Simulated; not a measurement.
# Thickness series of a FeCo/CdF2/FeCo junction, part 8 of 9

How fast does the current through FeCo/CdF2/FeCo fall with each added layer? Both electrodes are FeCo B2(001) sqrt2 x sqrt2; the barrier is CdF2 fluorite(001) (Cd and Cd faces). In the first transport cell, after relaxation, the nearest pair of electrode and barrier is Fe–Cd at 2.91 Å, at a slant, at the lower face and Fe–Cd at 2.91 Å, at a slant, at the upper one. All share a net of side 3.882 Å, which strains the lower electrode by -3.4 % and the barrier by +0.0 %, against typed lattice constants near PBE's. The first steps treat the bulk electrodes alone.

PBE DFT, plane waves, PAW files (the session's first sound run).

So far. Step 11 (Conductance with antiparallel moments, atomic planes in …): G = 1.1e11 S/m² (1/G = 9.16 Ω µm²), 0.080 times the parallel value. The largest error estimate is 84 %, from the mesh across the current. In the worse lead the potential repeats within 8 meV, which the program lets pass, though it still puts 20 % of error on the junction's conductance through them. Step 13 (Decay with thickness): From the end points alone, β = ln(6.21e+12 / 1.37e+12) / 5.47 Å = 1.51 / 5.47 Å = 0.28 Å⁻¹.

The structure was built from a prototype and need not be the compound's stable phase.

## (15) The same cell, other settings, 62 atoms

This step: PBE DFT, plane waves, PAW files; ballistic transmission by layer matching between semi-infinite leads; changed: output.transmission.e_range = [-0.5, 0.5], output.transmission.de = 0.02, output.transmission.kmesh = [15, 15].

System of this step: FeCo/CdF2/FeCo. The cell holds 62 atoms: 28 Fe, 24 Co, 4 Cd and 6 F. Its edges and angles: a = 3.882 Å, b = 3.882 Å, c = 62.268 Å, α = 90.0°, β = 90.0°, γ = 90.0°. Regions: left electrode, 26 atoms (14 Fe and 12 Co); barrier, 10 atoms (4 Cd and 6 F); right electrode, 26 atoms (14 Fe and 12 Co). Vacuum lies along c.

This run repeats an earlier one, its twin (the spectrum run, 7 atomic planes between the electrodes), with three settings changed (output.transmission.kmesh, output.transmission.e_range, output.transmission.de; files written aside). It is meant to test whether the mesh across the current is converged and what the energy window and step decide. Where the input is shown as a difference, that is against the step before, not the twin.

File input.yaml:

```yaml
crystal:
  lattice:
    - [3.882, 0.0, 0.0]
    - [0.0, 3.882, 0.0]
    - [0.0, 0.0, 62.2682270055]
  atoms:
    - { symbol: Fe, position: [0.0, 0.0, 0.1124168832], spin: 2.4 }
    - { symbol: Fe, position: [0.5, 0.5, 0.1124168832], spin: 2.4 }
    - { symbol: Co, position: [0.5, 0.0, 0.1363453582], spin: 1.7 }
    - { symbol: Co, position: [0.0, 0.5, 0.1363453582], spin: 1.7 }
    - { symbol: Fe, position: [0.0, 0.0, 0.1602738332], spin: 2.4 }
    - { symbol: Fe, position: [0.5, 0.5, 0.1602738332], spin: 2.4 }
    - { symbol: Co, position: [0.5, 0.0, 0.1842023082], spin: 1.7 }
    - { symbol: Co, position: [0.0, 0.5, 0.1842023082], spin: 1.7 }
    - { symbol: Fe, position: [0.0, 0.0, 0.2081307832], spin: 2.4 }
    - { symbol: Fe, position: [0.5, 0.5, 0.2081307832], spin: 2.4 }
    - { symbol: Co, position: [0.5, 0.0, 0.2320592582], spin: 1.7 }
    - { symbol: Co, position: [0.0, 0.5, 0.2320592582], spin: 1.7 }
    - { symbol: Fe, position: [0.0, 0.0, 0.2559877332], spin: 2.4 }
    - { symbol: Fe, position: [0.5, 0.5, 0.2559877332], spin: 2.4 }
    - { symbol: Co, position: [0.5, 0.0, 0.2799162082], spin: 1.7 }
    - { symbol: Co, position: [0.0, 0.5, 0.2799162082], spin: 1.7 }
    - { symbol: Fe, position: [0.0, 0.0, 0.3038446832], spin: 2.4 }
    - { symbol: Fe, position: [0.5, 0.5, 0.3038446832], spin: 2.4 }
    - { symbol: Co, position: [0.5, 0.0, 0.3277731582], spin: 1.7 }
    - { symbol: Co, position: [0.0, 0.5, 0.3277731582], spin: 1.7 }
    - { symbol: Fe, position: [0.0, 0.0, 0.3517016332], spin: 2.4 }
    - { symbol: Fe, position: [0.5, 0.5, 0.3517016332], spin: 2.4 }
    - { symbol: Co, position: [0.5, 0.0, 0.3756301082], spin: 1.7 }
    - { symbol: Co, position: [0.0, 0.5, 0.3756301082], spin: 1.7 }
    - { symbol: Fe, position: [0.0, 0.0, 0.399177461], spin: 2.4 }
    - { symbol: Fe, position: [0.5, 0.5, 0.399177461], spin: 2.4 }
    - { symbol: Cd, position: [0.5, 0.0, 0.4340286206] }
    - { symbol: F, position: [0.0, 0.0, 0.4559256053] }
    - { symbol: F, position: [0.5, 0.5, 0.4559256053] }
    - { symbol: Cd, position: [0.0, 0.5, 0.478021266] }
    - { symbol: F, position: [0.0, 0.0, 0.4999999954] }
    - { symbol: F, position: [0.5, 0.5, 0.4999999954] }
    - { symbol: Cd, position: [0.5, 0.0, 0.5219787275] }
    - { symbol: F, position: [0.0, 0.0, 0.5440743852] }
    - { symbol: F, position: [0.5, 0.5, 0.5440743852] }
    - { symbol: Cd, position: [0.0, 0.5, 0.5659713732] }
    - { symbol: Fe, position: [0.5, 0.5, 0.6008225413], spin: 2.4 }
    - { symbol: Fe, position: [0.0, 0.0, 0.6008225413], spin: 2.4 }
    - { symbol: Co, position: [0.0, 0.5, 0.6243698918], spin: 1.7 }
    - { symbol: Co, position: [0.5, 0.0, 0.6243698918], spin: 1.7 }
    - { symbol: Fe, position: [0.5, 0.5, 0.6482983668], spin: 2.4 }
    - { symbol: Fe, position: [0.0, 0.0, 0.6482983668], spin: 2.4 }
    - { symbol: Co, position: [0.0, 0.5, 0.6722268418], spin: 1.7 }
    - { symbol: Co, position: [0.5, 0.0, 0.6722268418], spin: 1.7 }
    - { symbol: Fe, position: [0.5, 0.5, 0.6961553168], spin: 2.4 }
    - { symbol: Fe, position: [0.0, 0.0, 0.6961553168], spin: 2.4 }
    - { symbol: Co, position: [0.0, 0.5, 0.7200837918], spin: 1.7 }
    - { symbol: Co, position: [0.5, 0.0, 0.7200837918], spin: 1.7 }
    - { symbol: Fe, position: [0.5, 0.5, 0.7440122668], spin: 2.4 }
    - { symbol: Fe, position: [0.0, 0.0, 0.7440122668], spin: 2.4 }
    - { symbol: Co, position: [0.0, 0.5, 0.7679407418], spin: 1.7 }
    - { symbol: Co, position: [0.5, 0.0, 0.7679407418], spin: 1.7 }
    - { symbol: Fe, position: [0.5, 0.5, 0.7918692168], spin: 2.4 }
    - { symbol: Fe, position: [0.0, 0.0, 0.7918692168], spin: 2.4 }
    - { symbol: Co, position: [0.0, 0.5, 0.8157976918], spin: 1.7 }
    - { symbol: Co, position: [0.5, 0.0, 0.8157976918], spin: 1.7 }
    - { symbol: Fe, position: [0.5, 0.5, 0.8397261668], spin: 2.4 }
    - { symbol: Fe, position: [0.0, 0.0, 0.8397261668], spin: 2.4 }
    - { symbol: Co, position: [0.0, 0.5, 0.8636546418], spin: 1.7 }
    - { symbol: Co, position: [0.5, 0.0, 0.8636546418], spin: 1.7 }
    - { symbol: Fe, position: [0.5, 0.5, 0.8875831168], spin: 2.4 }
    - { symbol: Fe, position: [0.0, 0.0, 0.8875831168], spin: 2.4 }
magnetization:
  spin_polarized: true
kpoints:
  mp_grid: { grid: [8, 8, 1] }
scf:
  occupations: { method: fermi_dirac, width: 0.1 }
  max_iter: 150
hamiltonian:
  xc: pbe
output:
  transmission:
    kmesh: [15, 15]
    e_range: [-0.5, 0.5]
    de: 0.02
    leads: [[10, 14], [48, 52]]
  dos: { projected: true, e_range: [-6, 5], de: 0.05 }
  write_potential: true
  write_density: true
  volumetric_format: npy
```

Command:

```console
> dft run input.yaml --threads 8 --pin off --max-ram 40960MiB --backend cuda --events-out ev --progress --plain --runs-dir out
```

Numbers of over 12 decimals in the logs are rounded to 6 here.

The program printed:

```text
[...]
Crystal: 62 atoms, lattice volume = 938.377 Å³
Basis set: ecut = 420 eV, 18521 PW (Γ)
Bands: 652, of which v1, the nominal top of the filled ones, is band 489 counted from 1 (488 counted from 0)
Symmetry: 16 space group operations
[...]
k-points: 15 of 64
[...]
Starting moments: Σ|m| = 108 μB on 52 of 62 sites
[...]
SCF iter   1: F=—  HF=-286341.777446 eV  |F-HF|=—  |Δ(HF+E_count)|=         —  Δρ=9.95e-2 (↑3.66e-2 ↓9.95e-2)  dr2=1.89e2  dr2_m=2.99e1  M=121.500 μB ∫|m|=123.363 μB  β_m=0.30  ethr=3.10e-3  ⟨swp⟩=6.6  Hψ=78045  notcnv=0  defer=1211
[...]
SCF iter   6: F=—  HF=-286347.297382 eV  |F-HF|=—  |Δ(HF+E_count)|=   2.13e-1  Δρ=2.05e-3 (↑1.94e-3 ↓2.05e-3)  dr2=1.29e-1  dr2_m=1.77e-2  M=118.996 μB ∫|m|=125.400 μB  β_m=0.72  ethr=4.87e-5  ⟨swp⟩=2.1  Hψ=31737  notcnv=0  defer=2384
[...]
SCF iter  17: F=—  HF=-286347.409246 eV  |F-HF|=—  |Δ(HF+E_count)|=   1.34e-9  Δρ=2.07e-6 (↑7.42e-7 ↓2.07e-6)  dr2=2.08e-7  dr2_m=4.99e-9  M=118.685 μB ∫|m|=125.405 μB  β_m=0.57  ethr=1.05e-11  ⟨swp⟩=2.7  Hψ=34816  notcnv=0  defer=2384
[...]
SCF 1 converged in 19 iterations: F = -286347.409246 eV  dr2 = 6.61e-9
[...]
SCF converged after 19 iterations
[...]
--- Transmission ---
  basis      : 137 plane waves across, 53 finite elements along
  points     : 36, standing for a mesh of 15 x 15
  on the GPU : 36 up, 36 down of these points
[...]
filled         : 44.1 meV under the level at which it is neutral
    channels       : 1.906667e0 up, 1.444444e0 down
[...]
slowest decay  : 0.1223 /Å at (0.4000, 0.1333)
[...]
filled         : 43.3 meV under the level at which it is neutral
    channels       : 1.906667e0 up, 1.480000e0 down
[...]
slowest decay  : 0.1208 /Å at (0.4000, 0.1333)
  junction   : crystal 0 to crystal 1, 15.89 to 46.28 Å
    transmission   : 7.416423e-3 up, 1.385397e-4 down
    conductance    : 2.1474e12 S/m² at 300 K (2.1465e12 on every other energy)
[...]
resistance     : 4.6398e-1 Ω µm² beyond half of each lead's own
```

Wall time 2.9 min (1 × NVIDIA GB200 with 8 threads of Arm Neoverse V2, shared host); peak memory 8.7 GiB.

This step gave:

| Property | Result |
| --- | --- |
| free energy | -286347.4092 eV |
| Fermi energy | 12.39 eV |
| transmission at the Fermi level, spin up | 0.007416 |
| transmission at the Fermi level, spin down | 1.39e-4 |
| ballistic conductance of the lower lead | 8.81e14 S/m² |
| junction conductance | 2.15e12 S/m² |
| error estimates by source, in the log's order | 0, 0.6, 26.8, 20.6 % |
| resistance-area product beyond the leads | 0.4640 Ω um² |

Each spin. The transmission, zone mean by energy, zero at the Fermi level:

| energy (eV) | transmission, up | transmission, down |
| --- | --- | --- |
| -0.500 | 0.00248 | 7.4e-5 |
| -0.460 | 0.00215 | 1.6e-6 |
| -0.400 | 0.00254 | 1.0e-5 |
| -0.360 | 0.00289 | 2.3e-5 |
| -0.300 | 0.00332 | 1.3e-5 |
| -0.260 | 0.00371 | 8.0e-6 |
| -0.220 | 0.00437 | 2.4e-5 |
| -0.160 | 0.0048 | 2.5e-5 |
| -0.120 | 0.00555 | 3.0e-5 |
| -0.080 | 0.00598 | 4.8e-5 |
| -0.020 | 0.00698 | 0.00113 |
| 0.000 | 0.00742 | 1.4e-4 |
| 0.020 | 0.00789 | 5.7e-4 |
| 0.080 | 0.00955 | 6.3e-4 |
| 0.120 | 0.0109 | 0.00496 |
| 0.160 | 0.0125 | 0.00458 |
| 0.220 | 0.0155 | 0.00695 |
| 0.260 | 0.0180 | 0.00180 |
| 0.300 | 0.0209 | 0.00228 |
| 0.360 | 0.0264 | 0.0167 |
| 0.400 | 0.0306 | 0.00208 |
| 0.460 | 0.0382 | 0.00872 |
| 0.500 | 0.0438 | 0.00210 |

Each spin. The open channels, zone mean by energy, zero at the Fermi level:

| energy (eV) | lower lead, up | upper lead, up | lower lead, down | upper lead, down |
| --- | --- | --- | --- | --- |
| -0.500 | 1.81 | 1.81 | 0.711 | 0.711 |
| -0.460 | 1.74 | 1.74 | 0.533 | 0.551 |
| -0.420 | 1.73 | 1.73 | 0.551 | 0.551 |
| -0.380 | 1.78 | 1.78 | 0.622 | 0.622 |
| -0.340 | 1.8 | 1.8 | 0.622 | 0.658 |
| -0.300 | 1.82 | 1.82 | 0.693 | 0.693 |
| -0.260 | 1.87 | 1.87 | 0.658 | 0.658 |
| -0.220 | 1.91 | 1.91 | 0.747 | 0.747 |
| -0.180 | 1.87 | 1.87 | 0.782 | 0.818 |
| -0.140 | 1.87 | 1.87 | 0.902 | 0.902 |
| -0.100 | 1.91 | 1.91 | 1.03 | 1.03 |
| -0.060 | 1.92 | 1.92 | 1.20 | 1.21 |
| -0.020 | 1.89 | 1.89 | 1.39 | 1.43 |
| 0.000 | 1.91 | 1.91 | 1.44 | 1.48 |
| 0.020 | 1.96 | 1.96 | 1.59 | 1.55 |
| 0.060 | 1.96 | 1.96 | 1.89 | 1.89 |
| 0.100 | 1.98 | 1.98 | 2.05 | 2.05 |
| 0.140 | 2.00 | 2.00 | 2.56 | 2.53 |
| 0.180 | 2.01 | 2.01 | 2.62 | 2.62 |
| 0.220 | 2.07 | 2.07 | 2.99 | 2.99 |
| 0.260 | 2.05 | 2.05 | 3.01 | 3.01 |
| 0.300 | 2.10 | 2.10 | 3.13 | 3.20 |
| 0.340 | 2.18 | 2.18 | 3.13 | 3.17 |
| 0.380 | 2.15 | 2.11 | 3.29 | 3.33 |
| 0.420 | 2.15 | 2.15 | 3.53 | 3.53 |
| 0.460 | 2.11 | 2.11 | 3.68 | 3.68 |
| 0.500 | 2.16 | 2.16 | 3.48 | 3.48 |

Transmission over k1 and k2. At 0.0000 eV from the Fermi level, spin up.

log10 of the mean of each cell; the least values stand at a floor. Values, 12 rows by 15 columns:
```
-4.9 -4.3 -3.9 -3.7 -3.7 -3.8 -3.8 -3.8 -3.8 -3.8 -3.7 -3.7 -3.9 -4.3 -4.9
-4.2 -3.9 -3.6 -3.4 -3.3 -3.4 -3.6 -3.6 -3.6 -3.4 -3.3 -3.4 -3.6 -3.9 -4.2
-3.9 -3.5 -3.4 -3.2 -3.0 -2.9 -2.8 -2.8 -2.8 -2.9 -3.0 -3.2 -3.4 -3.5 -3.9
-3.9 -3.4 -3.3 -2.9 -2.6 -2.3 -2.1 -2.0 -2.1 -2.3 -2.6 -2.9 -3.3 -3.4 -3.9
-3.9 -3.4 -3.5 -2.7 -2.2 -1.8 -1.4 -1.3 -1.4 -1.8 -2.2 -2.7 -3.5 -3.4 -3.9
-4.0 -3.4 -5.7 -2.6 -2.0 -1.5 -1.0 -0.9 -1.0 -1.5 -2.0 -2.6 -5.7 -3.4 -4.0
-4.0 -3.4 -5.7 -2.6 -2.0 -1.5 -1.0 -0.9 -1.0 -1.5 -2.0 -2.6 -5.7 -3.4 -4.0
-3.9 -3.4 -3.5 -2.7 -2.2 -1.8 -1.4 -1.3 -1.4 -1.8 -2.2 -2.7 -3.5 -3.4 -3.9
-3.9 -3.4 -3.3 -2.9 -2.6 -2.3 -2.1 -2.0 -2.1 -2.3 -2.6 -2.9 -3.3 -3.4 -3.9
-3.9 -3.5 -3.4 -3.2 -3.0 -2.9 -2.8 -2.8 -2.8 -2.9 -3.0 -3.2 -3.4 -3.5 -3.9
-4.2 -3.9 -3.6 -3.4 -3.3 -3.4 -3.6 -3.6 -3.6 -3.4 -3.3 -3.4 -3.6 -3.9 -4.2
-4.9 -4.3 -3.9 -3.7 -3.7 -3.8 -3.8 -3.8 -3.8 -3.8 -3.7 -3.7 -3.9 -4.3 -4.9
```
Columns: k1 (b1) from -0.467 to 0.467; rows upwards: k2 (b2) from -0.467 to 0.467.

Transmission over k1 and k2. At 0.0000 eV from the Fermi level, spin dn; zeros and values more than six decades under the largest are shown at that floor.

log10 of the mean of each cell; the least values stand at a floor. Values, 12 rows by 15 columns:
```
-6.1 -5.1 -4.5 -4.3 -6.2 -8.7 -8.7 -8.7 -8.7 -8.7 -6.2 -4.3 -4.5 -5.1 -6.1
-5.1 -4.3 -3.8 -3.8 -5.7 -8.7 -8.7 -8.7 -8.7 -8.7 -5.7 -3.8 -3.8 -4.3 -5.1
-5.3 -3.7 -4.0 -3.0 -3.9 -4.1 -5.3 -8.7 -5.3 -4.1 -3.9 -3.0 -4.0 -3.7 -5.3
-7.3 -4.3 -5.4 -3.3 -2.8 -3.5 -4.4 -8.7 -4.4 -3.5 -2.8 -3.3 -5.4 -4.3 -7.3
-8.7 -8.7 -8.7 -4.0 -3.5 -3.3 -3.5 -7.1 -3.5 -3.3 -3.5 -4.0 -8.7 -8.7 -8.7
-8.7 -8.7 -8.7 -5.3 -4.6 -3.9 -3.3 -6.6 -3.3 -3.9 -4.6 -5.3 -8.7 -8.7 -8.7
-8.7 -8.7 -8.7 -5.3 -4.6 -3.9 -3.3 -6.6 -3.3 -3.9 -4.6 -5.3 -8.7 -8.7 -8.7
-8.7 -8.7 -8.7 -4.0 -3.5 -3.3 -3.5 -7.1 -3.5 -3.3 -3.5 -4.0 -8.7 -8.7 -8.7
-7.3 -4.3 -5.4 -3.3 -2.8 -3.5 -4.4 -8.7 -4.4 -3.5 -2.8 -3.3 -5.4 -4.3 -7.3
-5.3 -3.7 -4.0 -3.0 -3.9 -4.1 -5.3 -8.7 -5.3 -4.1 -3.9 -3.0 -4.0 -3.7 -5.3
-5.1 -4.3 -3.8 -3.8 -5.7 -8.7 -8.7 -8.7 -8.7 -8.7 -5.7 -3.8 -3.8 -4.3 -5.1
-6.1 -5.1 -4.5 -4.3 -6.2 -8.7 -8.7 -8.7 -8.7 -8.7 -6.2 -4.3 -4.5 -5.1 -6.1
```
Columns: k1 (b1) from -0.467 to 0.467; rows upwards: k2 (b2) from -0.467 to 0.467.

Projected DOS an atom over height of the atomic layer and energy from the Fermi level. Layers: Fe2 Co2 Fe2 Co2 Fe2 Co2 Fe2 Co2 Fe2 Co2 Fe2 Co2 Fe2 Cd F2 Cd F2 Cd F2 Cd Fe2 Co2 Fe2 Co2 Fe2 Co2 Fe2 Co2 Fe2 Co2 Fe2 Co2 Fe2; projections on atoms miss part of the total, and the computed bands can run out at the top of the range; a column is the mean of 3 neighbouring layers, the last of those left over.

Ten even steps from '0' (0.00 states/eV) to '9' (3.16 states/eV), each cell a mean:
```
00000000000
00000100000
00000100000
00000100000
00000100000
00000000000
22221012222
43441014434
54442024445
43431013434
21111011112
23231013232
55561016555
89993039998
67662026676
53332023335
56652125665
44444444444
33333233333
23332123332
12212221221
00001110000
```
Columns: height of the atomic layer (Å) from 8.49 to 53.8 (not evenly spaced); rows upwards: energy from the Fermi level (eV) from -6 to 5.

The transmission at the Fermi level, both spins, is 0.00755 against 0.00762 in the twin: no change within 1 %, at 2.6 times the CPU time.

(Continued in part 9 of 9.)

[Logs are printed without paths, hosts, clocks, repeated set-up lines and the standing remarks that a program may print on its own settings, such as how far it seeks lower states.]

[Hosts, paths, dates, database ids (printed as entryN), source tags and the programs' standing remarks are cut or masked in the printed files.]
